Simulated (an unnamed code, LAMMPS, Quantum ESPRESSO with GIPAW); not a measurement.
# Melt-quench, DFT and GIPAW on a model thiophosphate glass, part 3 of 3

LAMMPS, the unnamed code and Quantum ESPRESSO with GIPAW; PBE.

So far. Step 1 (Melt and quench): After the quench: O replaced by S; the volume is scaled by 1.85. Step 3 (Field gradients): The largest coupling is 35.0 MHz, on S19 (bridging P-S-P).

## 5. Magnetic response

Level of this step: DFT, PBE, plane-wave PAW (pslibrary 1.0.0 recipes), scalar-relativistic, GIPAW shieldings (Quantum ESPRESSO with GIPAW).

A weak, long-wave magnetic field induces currents, and the field that they make at each nucleus is its shielding.

File nmr.in:

```
&inputgipaw
  job = 'nmr'
  prefix = 'x'
  tmp_dir = './tmp/'
  restart_mode = 'from_scratch'
  verbosity = 'low'
  q_gipaw = 0.01
  spline_ps = .true.
  conv_threshold = 1.0d-12
  use_nmr_macroscopic_shape = .false.
  pawproj(1) = .true.
  pawproj(2) = .true.
  pawproj(3) = .true.
/
```

Command:

```
> mpirun -np 4 gipaw.x -in nmr.in > nmr.out
```

What it wrote:

```text
[banner, memory and clock lines left out]
[a note of our patched build left out]

     Parallelizing q-star over 1 images

     IMPORTANT: XC functional enforced from input :
     Exchange-correlation= PBE
                           (   1   4   3   4   0   0   0)
     Any further DFT definition will be discarded
     Please, verify this is what you really want

[...]
alpha_pv=     90.6488 eV

     spline_ps is .false., expect some extrapolation errors

     q-space interpolation up to    60.00 Rydberg

     GIPAW job: nmr
     NMR macroscopic correction: no
[...]
Computing the magnetic susceptibility     isolve=0    ethr=  0.1000E-11
     Starting from scratch
     k-point #    1 of     4      pool #  1
[...]
End of magnetic susceptibility calculation

     f-sum rule (1st term):
          -126.4790         -0.0652          0.0194
            -0.0596       -127.1702         -0.0118
             0.0189         -0.0125       -127.2323

     f-sum rule (2nd term):
            -1.6673          0.0112          0.0129
             0.0115         -1.6538         -0.0093
             0.0127         -0.0085         -1.6466

     f-sum rule (should be  -128.8808):
          -128.1463         -0.0540          0.0322
            -0.0481       -128.8240         -0.0211
             0.0317         -0.0210       -128.8789

[... susceptibilities left out ...]
     Contributions to the NMR chemical shifts: -------------------------------

     Macroscopic shape contribution in ppm:                    0.00
             0.0000          0.0000          0.0000
             0.0000          0.0000          0.0000
             0.0000          0.0000          0.0000

     Core contribution in ppm:

     Atom  1  P   pos: (  0.781223  0.247374  0.820031)  core sigma:         908.79
     Atom  2  P   pos: (  0.313654  0.972697  1.074751)  core sigma:         908.79
     Atom  3  P   pos: (  0.166419  0.300866  0.147459)  core sigma:         908.79
     Atom  4  P   pos: (  0.345592  0.608395  0.475801)  core sigma:         908.79
     Atom  5  Li  pos: (  0.891927  0.346495 -0.081743)  core sigma:           0.00
     Atom  6  Li  pos: (  0.492449  0.971858  0.533875)  core sigma:           0.00
     Atom  7  Li  pos: (  0.352042  0.773875  0.119987)  core sigma:           0.00
     Atom  8  Li  pos: (  0.113756  0.792162  0.772058)  core sigma:           0.00
     Atom  9  Li  pos: (  0.774249  0.365997  0.420186)  core sigma:           0.00
     Atom 10  Li  pos: (  0.329807  0.257518  0.891485)  core sigma:           0.00
     Atom 11  Li  pos: (  0.636149  0.602989  0.917842)  core sigma:           0.00
     Atom 12  Li  pos: (  0.838597  1.007975  1.058214)  core sigma:           0.00
     Atom 13  S   pos: (  0.077277  0.830571  1.115231)  core sigma:         979.79
     Atom 14  S   pos: (  0.635081  0.306823  1.057288)  core sigma:         979.79
     Atom 15  S   pos: (  0.358684  0.574784  0.753549)  core sigma:         979.79
     Atom 16  S   pos: (  0.620517  0.142910  0.610119)  core sigma:         979.79
     Atom 17  S   pos: (  0.552310  0.832431  1.145319)  core sigma:         979.79
[...]
Atom 26  S   pos: (  0.869057  0.497058  0.714206)  core sigma:         979.79

     Bare contribution in ppm:

     Atom  1  P   pos: (  0.781223  0.247374  0.820031)  bare sigma:         -42.27
[...]
Atom  2  P   pos: (  0.313654  0.972697  1.074751)  bare sigma:         -39.94
[...]
Atom  3  P   pos: (  0.166419  0.300866  0.147459)  bare sigma:         -38.17
[...]
Atom  4  P   pos: (  0.345592  0.608395  0.475801)  bare sigma:         -42.15
[...]
Atom  5  Li  pos: (  0.891927  0.346495 -0.081743)  bare sigma:          13.12
[...]
Atom  6  Li  pos: (  0.492449  0.971858  0.533875)  bare sigma:          13.00
[...]
Atom  2  P   pos: (  0.313654  0.972697  1.074751)  Total sigma:         177.45
[...]
P       2    anisotropy:    115.20    eta:    0.2007
[...]
Atom  3  P   pos: (  0.166419  0.300866  0.147459)  Total sigma:         202.99
[...]
P       3    anisotropy:    123.59    eta:    0.4712
[...]
Atom  4  P   pos: (  0.345592  0.608395  0.475801)  Total sigma:         161.12
[...]
P       4    anisotropy:    106.98    eta:    0.6427
[...]
Atom  5  Li  pos: (  0.891927  0.346495 -0.081743)  Total sigma:          80.97
[...]
Li      5    anisotropy:      6.99    eta:    0.5578
[...]
Atom  6  Li  pos: (  0.492449  0.971858  0.533875)  Total sigma:          82.24
[...]
Li      6    anisotropy:     11.23    eta:    0.5193
[...]
Atom  7  Li  pos: (  0.352042  0.773875  0.119987)  Total sigma:          81.41
[...]
Li      7    anisotropy:     -8.95    eta:    0.6149
[...]
Atom  8  Li  pos: (  0.113756  0.792162  0.772058)  Total sigma:          82.36
[...]
Li      8    anisotropy:     -5.42    eta:    0.5114
[...]
Atom  9  Li  pos: (  0.774249  0.365997  0.420186)  Total sigma:          81.67
[...]
Li      9    anisotropy:     -5.21    eta:    0.6377
[...]
Atom 10  Li  pos: (  0.329807  0.257518  0.891485)  Total sigma:          82.82
[...]
Li     10    anisotropy:     -6.64    eta:    0.3464
[...]
Atom 11  Li  pos: (  0.636149  0.602989  0.917842)  Total sigma:          79.91
[...]
Li     11    anisotropy:     -6.49    eta:    0.7764
[...]
Atom 12  Li  pos: (  0.838597  1.007975  1.058214)  Total sigma:          81.00
[...]
Li     12    anisotropy:      2.17    eta:    0.8217
[...]
Atom 13  S   pos: (  0.077277  0.830571  1.115231)  Total sigma:         257.97
[...]
S      13    anisotropy:    421.45    eta:    0.7445
[...]
Atom 14  S   pos: (  0.635081  0.306823  1.057288)  Total sigma:         314.19
[...]
S      14    anisotropy:    378.28    eta:    0.3780
[...]
Atom 15  S   pos: (  0.358684  0.574784  0.753549)  Total sigma:         329.76
[...]
S      15    anisotropy:    289.80    eta:    0.6587
[...]
Atom 16  S   pos: (  0.620517  0.142910  0.610119)  Total sigma:         298.82
[...]
S      16    anisotropy:    394.00    eta:    0.7369
[...]
Atom 17  S   pos: (  0.552310  0.832431  1.145319)  Total sigma:         327.50
[...]
S      17    anisotropy:    407.01    eta:    0.1349
[...]
Atom 18  S   pos: (  0.186574  0.830098  0.412152)  Total sigma:         264.63
[...]
S      18    anisotropy:    382.19    eta:    0.8928
[...]
Atom 19  S   pos: (  0.385816  0.107612  0.132790)  Total sigma:         129.16
[...]
S      19    anisotropy:   -273.06    eta:    0.4570
[...]
Atom 20  S   pos: (  0.192554  0.517313 -0.023089)  Total sigma:         416.75
[...]
S      20    anisotropy:   -361.94    eta:    0.5409
[...]
Atom 21  S   pos: (  0.991824  0.068419  0.892988)  Total sigma:         247.33
[...]
S      21    anisotropy:    502.35    eta:    0.0857
[...]
Atom 22  S   pos: ( -0.092697  0.196865  0.142216)  Total sigma:         377.65
[...]
S      22    anisotropy:    292.05    eta:    0.6454
[...]
Atom 23  S   pos: (  0.389534 -0.078020  0.918327)  Total sigma:         283.42
[...]
S      23    anisotropy:   -376.57    eta:    0.7797
[...]
Atom 24  S   pos: (  0.584283  0.639861  0.334494)  Total sigma:         285.54
[...]
S      24    anisotropy:   -376.51    eta:    0.9536
[...]
Atom 25  S   pos: (  0.208849  0.349889  0.430736)  Total sigma:         175.81
[...]
S      25    anisotropy:   -270.27    eta:    0.4463
[...]
Atom 26  S   pos: (  0.869057  0.497058  0.714206)  Total sigma:         309.60
[...]
S      26    anisotropy:    376.66    eta:    0.6955
[...]
```

This build of gipaw.x prints that it isn't audited and that its numbers are no references by themselves.

The f-sum rule, a check on cutoff and mesh, is missed by at most 0.73 electrons on its diagonal, or 0.03 an atom.

A miss over 0.008 electrons an atom is taken as too large, so these shieldings are not used. Thin k sampling, cutoff and PAW data all enter the sum rule, and none was varied here.

## 6. Sites, surroundings and quadrupolar couplings

The field gradients don't hang on that run, so they can still be read by class. Neighbours count within bond cut-offs, each next neighbour once. C_Q is for 7Li and 33S.

```csv
atom,surroundings,further,mean bond (Å),bridge angle (°),C_Q (MHz),η_Q
P1,Q0,-,2.066,-,-,-
P2,Q1,next 1 P,2.061,112,-,-
P3,Q2,next 2 P,2.065,111,-,-
P4,Q1,next 1 P,2.058,111,-,-
Li5,Li[4],-,2.423,-,0.116,0.38
Li6,Li[4],-,2.607,-,0.162,0.59
Li7,Li[4],-,2.445,-,0.088,0.52
Li8,Li[5],-,2.526,-,-0.073,0.58
Li9,Li[4],-,2.493,-,0.084,0.94
Li10,Li[6],-,2.678,-,-0.119,0.16
Li11,Li[4],-,2.378,-,-0.111,0.91
Li12,Li[4],-,2.514,-,0.071,0.59
S13,non-bridging P-S,near 2 Li,2.021,-,-31.2,0.16
S14,non-bridging P-S,near 3 Li,2.066,-,-31.1,0.18
S15,non-bridging P-S,near 3 Li,2.030,-,-32.0,0.18
S16,non-bridging P-S,near 3 Li,2.061,-,-32.5,0.07
S17,non-bridging P-S,near 3 Li,2.071,-,-31.5,0.05
S18,non-bridging P-S,near 3 Li,2.031,-,-31.0,0.15
S19,bridging P-S-P,-,2.136,112,35.0,0.60
S20,non-bridging P-S,near 3 Li,2.007,-,-32.8,0.20
S21,non-bridging P-S,near 3 Li,2.072,-,-31.3,0.11
S22,non-bridging P-S,near 3 Li,2.024,-,-32.4,0.17
S23,non-bridging P-S,near 3 Li,2.002,-,-32.2,0.24
S24,non-bridging P-S,near 3 Li,2.024,-,-31.2,0.19
S25,bridging P-S-P,-,2.126,111,33.6,0.66
S26,non-bridging P-S,near 3 Li,2.067,-,-32.6,0.13
```

## 7. Results

```
non-bridging anions per network cation : 3.00
7Li, Li with 4 neighbours              : 6 atoms, mean P_Q 0.11 MHz
7Li, Li with 5 neighbours              : 1 atom, mean P_Q 0.08 MHz
7Li, Li with 6 neighbours              : 1 atom, mean P_Q 0.12 MHz
33S, bridging P-S-P                    : 2 atoms, mean P_Q 36.48 MHz
33S, non-bridging P-S                  : 12 atoms, mean P_Q 31.95 MHz
```

**Reading.** The shieldings were not obtained, since the f-sum rule is missed by 0.73 electrons; the structure and its quadrupolar couplings stand. The cell shrank by 6.0 % in volume. The shares of structural units belong to this one small cell, cooled at 20 K/ps, and are not those of a real glass; strain and the lack of motion tend to raise C_Q of tetrahedral and modifier sites. The network was inherited from an oxide model and only relaxed after the swap, so homopolar bonds and edge-sharing tetrahedra are likely too rare.

[Banner, clock, file and message-heading lines were taken out of the pw.x and gipaw.x logs.]

[Logs are printed without paths, hosts, clocks, repeated set-up lines and the standing remarks that a program may print on its own settings, such as how far it seeks lower states.]

[Hosts, paths, dates, database ids (printed as entryN), source tags and the programs' standing remarks are cut or masked in the printed files.]

[Where a shifted k mesh is named, it is that of the shielding runs; field gradients and relaxations by the unnamed code can have run on the unshifted mesh.]

[This study's Quantum ESPRESSO runs used a patched development version (8.0dev).]
